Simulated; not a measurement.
# Is ScZnGa in the AlB2 type a stable metal?

The plan: relax ScZnGa in the AlB2 type, check its phonons, and, if the lattice is stable, compute its Eliashberg function and ρ(T).

Calculated with an electronic-structure code; DFT PBEsol, scalar-relativistic, plane waves, PAW; PAW set soft_1.

The structure was built from a prototype and need not be the compound's stable phase.

## 1. The structure

Symmetry: P-6m2, No. 187, hexagonal system. The conventional cell has a = 4.035 Å, b = 4.035 Å, c = 4.237 Å, α = 90.00°, β = 90.00°, γ = 120.00°. Nearest to Sc lie 6 Ga at 3.15 Å and 6 Zn at 3.15 Å. Nearest to Ga lie 3 Zn at 2.33 Å and 6 Sc at 3.15 Å. Nearest to Zn lie 3 Ga at 2.33 Å and 6 Sc at 3.15 Å. Farther neighbours are not listed.

Structure file:

```cif
data_structure
_symmetry_space_group_name_H-M 'P 1'
_symmetry_Int_Tables_number 1
_cell_length_a 4.0354
_cell_length_b 4.0354
_cell_length_c 4.2372
_cell_angle_alpha 90.000
_cell_angle_beta 90.000
_cell_angle_gamma 120.000
_cell_volume 59.76
loop_
_atom_site_label
_atom_site_type_symbol
_atom_site_fract_x
_atom_site_fract_y
_atom_site_fract_z
_atom_site_occupancy
Sc1 Sc 0.00000 0.00000 0.00000 1
Ga2 Ga 0.33333 0.66667 0.50000 1
Zn3 Zn 0.66667 0.33333 0.50000 1
```

## 2. Relaxing cell and atoms

Lattice constant and positions set the bands and the force constants, so the cell is relaxed first.

Contents of input.yaml:

```yaml
crystal:
  lattice:
    - [4.03542, 0.0, 0.0]
    - [-2.01771, 3.49478, 0.0]
    - [0.0, 0.0, 4.23719]
  atoms:
    - { symbol: Sc, position: [0.0, 0.0, 0.0] }
    - { symbol: Ga, position: [0.33333333, 0.66666667, 0.5] }
    - { symbol: Zn, position: [0.66666667, 0.33333333, 0.5] }
kpoints:
  mp_grid: { grid: [9, 9, 8] }
hamiltonian:
  xc: pbesol
  pseudopotentials: { kind: paw, paw: { folder: soft_1 }, xc_functional: pbe }
scf:
  occupations: { method: gaussian, width: 0.1 }
output:
  forces: true
  stress: true
  eigenvalues: true
relax:
  adjacent_minimum: "off"
  f_tol: 0.005
  max_steps: 80
  cell: { stress_tol: 0.05 }
```

Command:

```
$ dft run input.yaml --threads 4 --pin off --max-ram 12288MiB --backend cpu --events-out ev --progress --plain --runs-dir out
```

Numbers of over 12 decimals in the logs are rounded to 6 here.

Output:

```text
Engine: dft, aarch64-unknown-linux-gnu
Pseudopotentials: kind: paw
Pseudopotential: Sc, paw, valence charge 11, recommended cutoff 420 eV (normal), soft_1/Sc.paw
Pseudopotential: Ga, paw, valence charge 13, recommended cutoff 420 eV (normal), soft_1/Ga.paw
Pseudopotential: Zn, paw, valence charge 12, recommended cutoff 420 eV (normal), soft_1/Zn.paw
Functional definition: PBEsol
  exchange = pbesol_x
  correlation = pbesol_c
Crystal: 3 atoms, lattice volume = 59.757 Å³
Basis set: ecut = 420 eV, 1167 PW (Γ), exchange–correlation on 54×54×60 points (8 copies of the dense FFT grid, shifted against one another)
Bands: 22, of which v1, the nominal top of the filled ones, is band 18 counted from 1 (17 counted from 0)
Symmetry: 12 space group operations
Space group: P-6m2 (ITA 187), of the structure as read, at distance tolerance 3.9e-5 Å
k-points: 60 of 648 (time reversal used)
Non-local potential: Sc, projectors of the file, l = 0: 3, l = 1: 2, l = 2: 3, l = 3: 1
Non-local potential: Ga, projectors of the file, l = 0: 2, l = 1: 2, l = 2: 3, l = 3: 1
Non-local potential: Zn, projectors of the file, l = 0: 2, l = 1: 2, l = 2: 3, l = 3: 1
PAW form: soft (Blöchl's): semilocal exchange-correlation on the pseudo side does not see the compensation charge
PAW frozen core: Sc, regenerated for the run's functional, and the local potential with it (the file was generated under x = pbe(κ = 0.804, μ = 0.219515), c = pbe(β = 0.066725))
PAW frozen core: Ga, regenerated for the run's functional, and the local potential with it (the file was generated under x = pbe(κ = 0.804, μ = 0.219515), c = pbe(β = 0.066725))
PAW frozen core: Zn, regenerated for the run's functional, and the local potential with it (the file was generated under x = pbe(κ = 0.804, μ = 0.219515), c = pbe(β = 0.066725))
PAW one-centre angular grid: Sc, 590 points (default); XC on 64 Gauss nodes
PAW one-centre angular grid: Ga, 590 points (default); XC on 64 Gauss nodes
PAW one-centre angular grid: Zn, 590 points (default); XC on 64 Gauss nodes
Initial density: superposition of atomic densities (chi_scale 0.1, normalization cell, long waves kept (reshape's long-wave potential 0.00 eV rms))
Initial wavefunctions: pseudopotential atomic-orbital guess
Functional: x = pbesol(κ = 0.804, μ = 0.123457), c = pbesol(β = 0.046)
SCF iter   1: F=—  HF=-9136.816365 eV  |F-HF|=—  |Δ(HF+E_count)|=         —  Δρ=6.44e-2  dr2=1.95e0  ethr=3.10e-3  ⟨swp⟩=5.1  Hψ=6123  notcnv=0
preconditioner: auto → Kerker (q_TF=auto, 2.507 Å⁻¹)  [metal: Δε(μ)=0.043 eV  Ē_g=9.068 eV  σ=0.100 eV  W_gap=0.23  n_scr=20 (ndim 8)  ℏωp=25.4 eV  f_vac=0.000  D(μ)=2.78/eV (n_scr^D=20)]
SCF iter   2: F=—  HF=-9136.429906 eV  |F-HF|=—  |Δ(HF+E_count)|=   3.86e-1  Δρ=2.72e-2  dr2=1.75e-1  ethr=3.10e-3  ⟨swp⟩=2.0  Hψ=2874  notcnv=0  defer=6
SCF iter   3: F=—  HF=-9136.348217 eV  |F-HF|=—  |Δ(HF+E_count)|=   8.17e-2  Δρ=1.42e-2  dr2=1.03e-1  ethr=4.86e-4  ⟨swp⟩=2.0  Hψ=2568  notcnv=0  defer=6
SCF iter   4: F=—  HF=-9136.344913 eV  |F-HF|=—  |Δ(HF+E_count)|=   3.30e-3  Δρ=6.61e-3  dr2=1.16e-2  ethr=2.86e-4  ⟨swp⟩=2.0  Hψ=2385  notcnv=0  defer=6
SCF iter   5: F=—  HF=-9136.346999 eV  |F-HF|=—  |Δ(HF+E_count)|=   2.09e-3  Δρ=3.26e-3  dr2=2.92e-3  ethr=3.23e-5  ⟨swp⟩=2.0  Hψ=2605  notcnv=0  defer=6
SCF iter   6: F=—  HF=-9136.345957 eV  |F-HF|=—  |Δ(HF+E_count)|=   1.04e-3  Δρ=5.71e-4  dr2=1.66e-4  ethr=8.12e-6  ⟨swp⟩=2.0  Hψ=2062  notcnv=0  defer=6
SCF iter   7: F=—  HF=-9136.345961 eV  |F-HF|=—  |Δ(HF+E_count)|=   4.33e-6  Δρ=2.51e-4  dr2=2.14e-5  ethr=4.62e-7  ⟨swp⟩=2.0  Hψ=1842  notcnv=0  defer=6
SCF iter   8: F=—  HF=-9136.345963 eV  |F-HF|=—  |Δ(HF+E_count)|=   2.27e-6  Δρ=1.38e-4  dr2=7.93e-6  ethr=5.95e-8  ⟨swp⟩=2.5  Hψ=2353  notcnv=0  defer=6
SCF iter   9: F=—  HF=-9136.345961 eV  |F-HF|=—  |Δ(HF+E_count)|=   1.67e-6  Δρ=1.37e-5  dr2=1.87e-7  ethr=2.20e-8  ⟨swp⟩=2.0  Hψ=1762  notcnv=0  defer=6
SCF iter  10: F=-9136.345961 eV  HF=-9136.345961 eV  |F-HF|=1.83e-8  |Δ(HF+E_count)|=   8.88e-9  Δρ=6.49e-6  dr2=3.00e-8  ethr=2.78e-10  ⟨swp⟩=4.6  Hψ=4728  notcnv=0
SCF 1 converged in 10 iterations: F = -9136.345961 eV  dr2 = 3.00e-8
  greatest PAW one-centre occupation: 0.998 electrons in one spin orbital (limit 2), on the Sc atom at site 0 (counted from 0), in its partial waves of l = 0
relax step   1: F+E_penalty+E_count = -9136.34596142 eV  Δ(F+E_penalty+E_count) = +0.000e0 eV  max|allowed force component| = 5.860e-17 eV/Å  Δτ_max = 0.0000 Å  P = -4.403 GPa  Ω = 59.757 Å³  (10 SCF iters, dr2 threshold 1.00e-7 eV, accepted)
Crystal: 3 atoms, lattice volume = 56.871 Å³
Basis set: ecut = 420 eV, 1141 PW (Γ), exchange–correlation on 54×54×60 points (8 copies of the dense FFT grid, shifted against one another)
Initial density: handed on by an earlier stage of this run
Initial wavefunctions: those handed on with the density
iter 1 solved again at ethr=4.83e-5 eV; its pass at ethr=3.10e-3 eV (dr2=1.74e-2 eV) is discarded
SCF iter   1: F=—  HF=-9136.546832 eV  |F-HF|=—  |Δ(HF+E_count)|=         —  Δρ=5.02e-3  dr2=1.77e-2  ethr=4.83e-5  ⟨swp⟩=1.9  Hψ=8157  notcnv=0
preconditioner: auto → Kerker (q_TF=auto, 2.528 Å⁻¹)  [metal: Δε(μ)=0.032 eV  Ē_g=13.887 eV  σ=0.100 eV  W_gap=0.17  n_scr=20 (ndim 8)  ℏωp=28.7 eV  f_vac=0.000  D(μ)=3.34/eV (n_scr^D=28)]
SCF iter   2: F=—  HF=-9136.543607 eV  |F-HF|=—  |Δ(HF+E_count)|=   3.22e-3  Δρ=2.51e-3  dr2=3.31e-3  ethr=4.83e-5  ⟨swp⟩=2.0  Hψ=1821  notcnv=0
SCF iter   3: F=—  HF=-9136.542880 eV  |F-HF|=—  |Δ(HF+E_count)|=   7.28e-4  Δρ=1.51e-3  dr2=1.62e-3  ethr=9.20e-6  ⟨swp⟩=2.0  Hψ=1676  notcnv=0
SCF iter   4: F=—  HF=-9136.542517 eV  |F-HF|=—  |Δ(HF+E_count)|=   3.63e-4  Δρ=7.19e-4  dr2=1.57e-4  ethr=4.49e-6  ⟨swp⟩=2.1  Hψ=1902  notcnv=0
SCF iter   5: F=—  HF=-9136.542511 eV  |F-HF|=—  |Δ(HF+E_count)|=   6.55e-6  Δρ=2.15e-4  dr2=1.77e-5  ethr=4.35e-7  ⟨swp⟩=2.0  Hψ=2075  notcnv=0
SCF iter   6: F=—  HF=-9136.542510 eV  |F-HF|=—  |Δ(HF+E_count)|=   3.68e-7  Δρ=1.22e-4  dr2=4.07e-6  ethr=4.92e-8  ⟨swp⟩=2.0  Hψ=2132  notcnv=0
SCF iter   7: F=—  HF=-9136.542507 eV  |F-HF|=—  |Δ(HF+E_count)|=   3.10e-6  Δρ=3.98e-5  dr2=4.84e-7  ethr=1.13e-8  ⟨swp⟩=2.0  Hψ=2104  notcnv=0
SCF iter   8: F=-9136.542508 eV  HF=-9136.542508 eV  |F-HF|=1.29e-8  |Δ(HF+E_count)|=   3.10e-7  Δρ=8.47e-6  dr2=4.78e-8  ethr=8.33e-10  ⟨swp⟩=6.2  Hψ=6214  notcnv=0
SCF 2 converged in 8 iterations: F = -9136.542508 eV  dr2 = 4.78e-8
[...]
SCF iter   2: F=—  HF=-9136.758689 eV  |F-HF|=—  |Δ(HF+E_count)|=   2.48e-3  Δρ=2.61e-3  dr2=3.70e-3  ethr=4.30e-5  ⟨swp⟩=2.0  Hψ=1778  notcnv=0
SCF iter   3: F=—  HF=-9136.758200 eV  |F-HF|=—  |Δ(HF+E_count)|=   4.88e-4  Δρ=1.42e-3  dr2=1.18e-3  ethr=1.03e-5  ⟨swp⟩=2.0  Hψ=1969  notcnv=0
SCF iter   4: F=—  HF=-9136.757876 eV  |F-HF|=—  |Δ(HF+E_count)|=   3.25e-4  Δρ=7.06e-4  dr2=1.49e-4  ethr=3.27e-6  ⟨swp⟩=2.4  Hψ=2165  notcnv=0
SCF iter   5: F=—  HF=-9136.757877 eV  |F-HF|=—  |Δ(HF+E_count)|=   1.17e-6  Δρ=1.79e-4  dr2=9.34e-6  ethr=4.14e-7  ⟨swp⟩=2.5  Hψ=2413  notcnv=0
SCF iter   6: F=—  HF=-9136.757878 eV  |F-HF|=—  |Δ(HF+E_count)|=   1.06e-6  Δρ=7.11e-5  dr2=1.82e-6  ethr=2.59e-8  ⟨swp⟩=3.4  Hψ=2580  notcnv=0
SCF iter   7: F=-9136.757876 eV  HF=-9136.757876 eV  |F-HF|=9.53e-8  |Δ(HF+E_count)|=   2.12e-6  Δρ=3.22e-5  dr2=2.89e-7  ethr=8.33e-10  ⟨swp⟩=5.7  Hψ=8116  notcnv=0
SCF 3 converged in 7 iterations: F = -9136.757876 eV  dr2 = 2.89e-7
relax step   3: F+E_penalty+E_count = -9136.75787573 eV  Δ(F+E_penalty+E_count) = -2.154e-1 eV  max|allowed force component| = 4.192e-17 eV/Å  Δτ_max = 0.0000 Å  P = -1.543 GPa  Ω = 54.932 Å³  energy of the carried Pulay correction = +9.444e-4 eV  (7 SCF iters, dr2 threshold 3.00e-7 eV, accepted)
[...]
relax step   4: F+E_penalty+E_count = -9136.96039334 eV  Δ(F+E_penalty+E_count) = -2.025e-1 eV  max|allowed force component| = 1.141e-16 eV/Å  Δτ_max = 0.0000 Å  P = -1.223 GPa  Ω = 53.345 Å³  energy of the carried Pulay correction = +1.261e-3 eV  (9 SCF iters, dr2 threshold 3.00e-7 eV, accepted)
[...]
relax step   5: F+E_penalty+E_count = -9137.11111545 eV  Δ(F+E_penalty+E_count) = -1.507e-1 eV  max|allowed force component| = 1.295e-16 eV/Å  Δτ_max = 0.0000 Å  P = -0.075 GPa  Ω = 51.495 Å³  energy of the carried Pulay correction = +1.650e-3 eV  (9 SCF iters, dr2 threshold 3.00e-7 eV, accepted)
[...]
relax step   6: F+E_penalty+E_count = -9137.15559335 eV  Δ(F+E_penalty+E_count) = -4.448e-2 eV  max|allowed force component| = 1.141e-16 eV/Å  Δτ_max = 0.0000 Å  P = -0.826 GPa  Ω = 51.278 Å³  energy of the carried Pulay correction = +1.680e-3 eV  (8 SCF iters, dr2 threshold 3.00e-7 eV, accepted)
[...]
relax step   7: F+E_penalty+E_count = -9137.16174169 eV  Δ(F+E_penalty+E_count) = -6.148e-3 eV  max|allowed force component| = 1.951e-16 eV/Å  Δτ_max = 0.0000 Å  P = +0.231 GPa  Ω = 50.473 Å³  energy of the carried Pulay correction = +1.860e-3 eV  (6 SCF iters, dr2 threshold 3.00e-7 eV, accepted)
[...]
relax step   8: F+E_penalty+E_count = -9137.16180434 eV  Δ(F+E_penalty+E_count) = -6.265e-5 eV  max|allowed force component| = 5.860e-17 eV/Å  Δτ_max = 0.0000 Å  P = +0.017 GPa  Ω = 50.583 Å³  energy of the carried Pulay correction = +1.834e-3 eV  (6 SCF iters, dr2 threshold 1.78e-7 eV, accepted)
Basis set: ecut = 420 eV, 977 PW (Γ), exchange–correlation on 60×60×48 points (8 copies of the dense FFT grid, shifted against one another)
Initial wavefunctions: pseudopotential atomic-orbital guess (no wavefunctions were taken with the density)
iter 1 solved again at ethr=1.74e-7 eV; its pass at ethr=3.10e-3 eV (dr2=6.27e-5 eV) is discarded
SCF iter   1: F=—  HF=-9137.160755 eV  |F-HF|=—  |Δ(HF+E_count)|=         —  Δρ=6.51e-4  dr2=1.16e-5  ethr=1.74e-7  ⟨swp⟩=2.9  Hψ=9569  notcnv=0
preconditioner: auto → none  [metal: Δε(μ)=0.021 eV  Ē_g=14.259 eV  σ=0.100 eV  W_gap=0.11  n_scr=8 (ndim 8)  ℏωp=30.4 eV  f_vac=0.000  D(μ)=1.99/eV (n_scr^D=20)]
SCF iter   2: F=—  HF=-9137.160801 eV  |F-HF|=—  |Δ(HF+E_count)|=   4.60e-5  Δρ=3.56e-4  dr2=7.41e-6  ethr=3.24e-8  ⟨swp⟩=2.0  Hψ=1946  notcnv=0
SCF iter   3: F=—  HF=-9137.160811 eV  |F-HF|=—  |Δ(HF+E_count)|=   1.03e-5  Δρ=1.33e-4  dr2=4.81e-6  ethr=2.06e-8  ⟨swp⟩=2.0  Hψ=2148  notcnv=0
SCF iter   4: F=—  HF=-9137.160810 eV  |F-HF|=—  |Δ(HF+E_count)|=   1.50e-6  Δρ=1.18e-5  dr2=9.78e-9  ethr=1.33e-8  ⟨swp⟩=2.0  Hψ=2040  notcnv=0
SCF iter   5: F=—  HF=-9137.160811 eV  |F-HF|=—  |Δ(HF+E_count)|=   1.49e-6  Δρ=3.39e-6  dr2=1.32e-9  ethr=2.72e-11  ⟨swp⟩=2.0  Hψ=2168  notcnv=0
SCF iter   6: F=—  HF=-9137.160811 eV  |F-HF|=—  |Δ(HF+E_count)|=  5.66e-10  Δρ=8.69e-7  dr2=1.47e-10  ethr=3.68e-12  ⟨swp⟩=2.0  Hψ=2160  notcnv=0
SCF iter   7: F=-9137.160811 eV  HF=-9137.160811 eV  |F-HF|=0.00e0  |Δ(HF+E_count)|=  5.46e-12  Δρ=1.30e-7  dr2=3.66e-12  ethr=1.00e-12  ⟨swp⟩=5.9  Hψ=6041  notcnv=0
SCF 9 converged in 7 iterations: F = -9137.160811 eV  dr2 = 3.66e-12
relax step   9: F+E_penalty+E_count = -9137.16081123 eV  Δ(F+E_penalty+E_count) = +9.931e-4 eV  max|allowed force component| = 5.860e-17 eV/Å  Δτ_max = 0.0000 Å  P = +0.006 GPa  Ω = 50.583 Å³  stress off target by 2.14e-2 GPa  SCF on the basis re-selected at this cell (its energy is not comparable with the rows above)  (7 SCF iters)
basis re-selected at this cell: Δ(F+E_penalty+E_count) = +9.931e-4 eV, ΔP = -0.010 GPa vs the last step (what re-selecting the basis moved, of the pressure what is left beyond the Pulay correction that the steps carried, after the strain that the cell walked since its last selection, with what the two solves' SCF thresholds leave and, on support functions, any second-order correction that the steps lacked; it is no measure of the basis error at this ecutwfc). The dense FFT grid was sized anew with the basis: this SCF ran on 30×30×24 points, the steps before it on 27×27×30, so part of this shift can come from that change (see relax.cell in the input reference). [rest of the remark cut]
SCF converged after 7 iterations
Free energy (F): -9137.160811 eV
Harris-Foulkes:  -9137.160811 eV  (|F-HF|=0.00e0)
Internal energy: -9137.150844 eV  (E = F + TS)
E sigma→0 (E₀):  -9137.155828 eV
Entropy (-TS):   -0.009967 eV (-3.322 meV/atom)
Fermi energy:    11.415977 eV
--- Per-component energies (eV) ---
  E_band       = -101.662312
  E_kinetic    = 470.872210
  E_local      = -3776.564065  (includes V_loc(G=0)·N_el)
  E_nonlocal   = 865.847152
  E_hartree    = 1772.957593
  E_xc         = -228.707339
  E_vxc        = -216.428033  (∫ρ·V_xc dr)
  E_paw        = -4774.033648  (= ΣΔE_a)
  E_vpaw       = -991.304362  (= ΣTr[D̂ρ^β])
  E_aug_tail   = -0.000408  (compensation charges beyond the density's cutoff)
  E_ewald      = -3469.311697
  E_core_change = 1.789360  (= ΣΔE_core)
  E_smearing   = -0.009967  (= −TS)
  E_closure    = -0.000000  (closes the sum)
  Σ components = -9137.160811   (vs F -9137.160811, Δ=0.00e0)
--- Forces (eV/Å), atoms counted from 1 ---
  atom   1  Sc     0.00000000     0.00000000    -0.00000000
  atom   2  Ga     0.00000000     0.00000000    -0.00000000
  atom   3  Zn     0.00000000    -0.00000000     0.00000000
  max |Σ_I F_I| component: 5.55e-17 eV/Å
--- Stress (GPa, compression-positive) ---
        0.020445       0.000000      -0.000000
       -0.000000       0.020445       0.000000
       -0.000000       0.000000      -0.021448
  P = ⅓ Tr σ = 0.0065 GPa (0.065 kbar)
--- Band table (eV; the first three rows and the last of 60) ---
  k-point 0: bands = [... 14 lower, 4.2199, 10.1531, 10.1531, 11.4130, 12.9079, 14.1243, 14.1243, 15.0086]
  k-point 1: bands = [... 14 lower, 4.1956, 10.3740, 10.3740, 11.3331, 13.0451, 13.3298, 13.3298, 14.4117]
  k-point 2: bands = [... 14 lower, 4.2360, 10.1097, 11.0086, 11.0086, 12.4782, 12.4782, 13.5313, 14.1447]
  k-point 59: bands = [... 14 lower, 6.1656, 7.2368, 9.5814, 9.7021, 10.3150, 13.6246, 14.5362, 14.6130]
--- Relaxed structure (8 steps of the walk, 8 accepted, 1 SCFs on fresh bases) ---
  F+E_penalty+E_count = -9137.16081123 eV   max|allowed force component| = 5.860e-17 eV/Å   (the final SCF, on the basis selected at the relaxed cell)
  cell:  # Å, volume = 50.5833 Å³
    - [4.248609, 0, 1.3702143833297928e-17]
    - [-2.124304, 3.679403, -6.851071916648964e-18]
    - [1.4387239879521325e-17, 0, 3.235812]
  atoms:
    - { symbol: Sc, position: [0, 0, 0] }
    - { symbol: Ga, position: [0.333333, 0.666667, 0.5] }
    - { symbol: Zn, position: [0.666667, 0.333333, 0.5] }
```

Wall time 29 s (4 threads of Arm Neoverse V1, shared host); peak memory 0.48 GiB; 1.8 min of CPU time.

Relaxation path:

```
step  energy less that of the first step (eV)  largest force component (eV/Å)  pressure (GPa)  volume (Å³)
   1                                   0.0000                          0.0000           -4.40        59.76
   2                                  -0.1965                          0.0000           -2.33        56.87
   3                                  -0.4119                          0.0000           -1.54        54.93
   4                                  -0.6144                          0.0000           -1.22        53.35
   5                                  -0.7652                          0.0000           -0.08        51.49
   6                                  -0.8096                          0.0000           -0.83        51.28
   7                                  -0.8158                          0.0000            0.23        50.47
   8                                  -0.8158                          0.0000            0.02        50.58
  9*                                  -0.8148                          0.0000            0.01        50.58
```

Relaxation steps marked * repeat the geometry before them on a plane-wave basis chosen anew for their cell, so energy and pressure can jump there.

Forces are held to the 12 operations that the run works with; a distortion that breaks them can't arise in this run.

```
     cell as run  before  after   change
           a (Å)   4.035  4.249   +5.3 %
           b (Å)   4.035  4.249   +5.3 %
           c (Å)   4.237  3.236  -23.6 %
volume (Å³/atom)   19.92  16.86  -15.4 %
```

Final coordinates:

```xyz
3
Lattice="4.2486 0.0000 0.0000 -2.1243 3.6794 0.0000 0.0000 0.0000 3.2358" Properties=species:S:1:pos:R:3 pbc="T T T"
Sc    0.0000    0.0000    0.0000
Ga    0.0000    2.4529    1.6179
Zn    2.1243    1.2265    1.6179
```

Numbers from this step:

| Property | Result |
| --- | --- |
| pressure | 0.006481 GPa |
| volume per atom | 16.86 Å³/atom |
| metallic on mesh | yes |
| gap on the k-mesh | 0 eV |

The largest force is now zero by symmetry and the largest stress component 0.021 GPa.

## 3. Relaxation

The relaxation is repeated from the new cell as a check.

input.yaml, the sections that differ from step 2:

```yaml
crystal:
  lattice:
    - [4.2486088272, 0.0, 0.0]
    - [-2.1243044136, 3.6794031751, 0.0]
    - [0.0, 0.0, 3.2358117694]
  atoms:
    - { symbol: Sc, position: [0.0, 0.0, 0.0] }
    - { symbol: Ga, position: [0.3333333333, 0.6666666667, 0.5] }
    - { symbol: Zn, position: [0.6666666667, 0.3333333333, 0.5] }
kpoints:
  mp_grid: { grid: [9, 9, 10] }
# hamiltonian, scf, output, relax: as in step 2
```

Output:

```text
[the first part of the log is left out]
  E_paw        = -4774.063839  (= ΣΔE_a)
  E_vpaw       = -991.324825  (= ΣTr[D̂ρ^β])
  E_aug_tail   = -0.000377  (compensation charges beyond the density's cutoff)
  E_ewald      = -3474.782293
  E_core_change = 1.789360  (= ΣΔE_core)
  E_smearing   = -0.015694  (= −TS)
  E_closure    = -0.000000  (closes the sum)
  Σ components = -9137.157761   (vs F -9137.157761, Δ=0.00e0)
[...]
--- Stress (GPa, compression-positive) ---
       -0.003807      -0.000000      -0.000000
       -0.000000      -0.003807      -0.000000
       -0.000000      -0.000000       0.000860
  P = ⅓ Tr σ = -0.0023 GPa (-0.023 kbar)
--- Band table (eV; the first three rows and the last of 72) ---
[...]
--- Relaxed structure (4 steps of the walk, 4 accepted, 1 SCFs on fresh bases) ---
[...]
cell:  # Å, volume = 50.5002 Å³
    - [4.267012, 2.0431499596588514e-18, 0]
    - [-2.133506, 3.695341, 0]
    - [0, 0, 3.202691]
  atoms:
    - { symbol: Sc, position: [0, 0, 0] }
    - { symbol: Ga, position: [0.333333, 0.666667, 0.500000] }
    - { symbol: Zn, position: [0.666667, 0.333333, 0.500000] }
```

The job ended after 14 s (4 threads; peak memory 0.47 GiB).

Step by step:

```
step  energy less that of the first step (eV)  largest force component (eV/Å)  pressure (GPa)  volume (Å³)
   1                                   0.0000                          0.0000            0.09        50.58
   2                                  -0.0014                          0.0000            0.44        50.29
   3                                  -0.0016                          0.0000           -0.24        50.62
   4                                  -0.0017                          0.0000            0.00        50.50
   5                                  -0.0017                          0.0000            0.00        50.50
```

The log counts 1 steps on a newly chosen plane-wave basis, not all of them marked here; energy and pressure can jump at such steps.

```
conventional cell, symmetrised  before  after  change
                         a (Å)   4.249  4.267  +0.4 %
                         b (Å)   4.249  4.267  +0.4 %
                         c (Å)   3.236  3.203  -1.0 %
              volume (Å³/atom)   16.86  16.83  -0.2 %
```

The relaxed structure:

```
Sc Ga Zn
1.0
     4.26701    0.00000    0.00000
    -2.13351    3.69534    0.00000
     0.00000    0.00000    3.20269
Sc Ga Zn
1 1 1
Direct
  0.00000 0.00000 0.00000
  0.33333 0.66667 0.50000
  0.66667 0.33333 0.50000
```

Numbers from this step:

| Property | Result |
| --- | --- |
| pressure | -0.002251 GPa |
| volume per atom | 16.83 Å³/atom |

The largest force is now zero by symmetry and the largest stress component 0.0038 GPa.

[end of part 1 of 3]

[Logs are printed without paths, hosts, clocks, repeated set-up lines and the standing remarks that a program may print on its own settings, such as how far it seeks lower states.]

[Hosts, paths, dates, database ids (printed as entryN), source tags and the programs' standing remarks are cut or masked in the printed files.]
